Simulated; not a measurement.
## NbB2/AlN/Cd: conductance for both polarities: the strained electrode, 3 atoms, electrode NbB2 AlB2(0001)

PBE DFT, plane waves, PAW files.

Symmetry: P6/mmm, No. 191, hexagonal system. Conventional cell: a = 3.120 Å, b = 3.120 Å, c = 3.313 Å, α = 90.00°, β = 90.00°, γ = 120.00°. Nb has 12 B at 2.45 Å nearest. Nearest to B lie 3 B at 1.80 Å and 6 Nb at 2.45 Å. Farther neighbours are not listed.

The steps of the relaxation:

| step | energy less that of the first step (eV) | largest force component (eV/Å) | pressure (GPa) | volume (Å³) |
| --- | --- | --- | --- | --- |
| 1 | 0.0000 | 0.0000 | -0.86 | 27.93 |
| 2 | -0.0001 | 0.0000 | -1.75 | 28.02 |
| 3 | -0.0002 | 0.0000 | -1.53 | 28.00 |
| 4* | -0.0003 | 0.0000 | -1.53 | 28.00 |

Relaxation steps marked * repeat the geometry before them on a plane-wave basis chosen anew for their cell, so energy and pressure can jump there.

Forces are held to the 24 operations that the run works with; a distortion that breaks them can't arise in this run.

| conventional cell, symmetrised | before | after | change |
| --- | --- | --- | --- |
| a (Å) | 3.120 | 3.120 | -0.0 % |
| b (Å) | 3.120 | 3.120 | -0.0 % |
| c (Å) | 3.313 | 3.321 | +0.3 % |
| volume (Å³/atom) | 9.31 | 9.33 | +0.3 % |

Final coordinates:

```xyz
3
Lattice="3.1200 0.0000 0.0000 -1.5600 2.7020 0.0000 0.0000 0.0000 3.3209" Properties=species:S:1:pos:R:3 pbc="T T T"
Nb    0.0000    0.0000    0.0000
B     0.0000    1.8013    1.6604
B     1.5600    0.9007    1.6604
```

This step gave:

- free energy: -4866.3227 eV
- Fermi energy: 18.25 eV
- pressure: -1.525 GPa

**Question.** Which input gives these results?

The system, level and task follow from the heading and the kind of results. Meshes, cutoffs and thresholds can't be read from the results; these are the ones that the run used.

The input, input.yaml:

```yaml
crystal:
  lattice:
    - [3.12, 0.0, 0.0]
    - [-1.56, 2.7019992598, 0.0]
    - [0.0, 0.0, 3.3125273312]
  atoms:
    - { symbol: Nb, position: [0.0, 0.0, 0.0] }
    - { symbol: B, position: [0.3333333333, 0.6666666667, 0.5] }
    - { symbol: B, position: [0.6666666667, 0.3333333333, 0.5] }
kpoints:
  mp_grid: { grid: [12, 12, 9] }
scf:
  occupations: { method: fermi_dirac, width: 0.1 }
  max_iter: 150
hamiltonian:
  xc: pbe
relax:
  f_tol: 0.01
  max_steps: 40
  cell: { fix: [a, b, angles] }
```

On the command line:

```
$ dft run input.yaml --threads 4 --pin off --max-ram 10240MiB --backend cpu --events-out ev --progress --plain --runs-dir out
```

The run (cell relaxation, PBE, NbB2, 3 atoms, k-mesh 12×12×9, cutoff 420 eV) took 2.9 s on 4 threads of Arm Neoverse V2, shared host.

[Logs are printed without paths, hosts, clocks, repeated set-up lines and the standing remarks that a program may print on its own settings, such as how far it seeks lower states.]

[Hosts, paths, dates, database ids (printed as entryN), source tags and the programs' standing remarks are cut or masked in the printed files.]
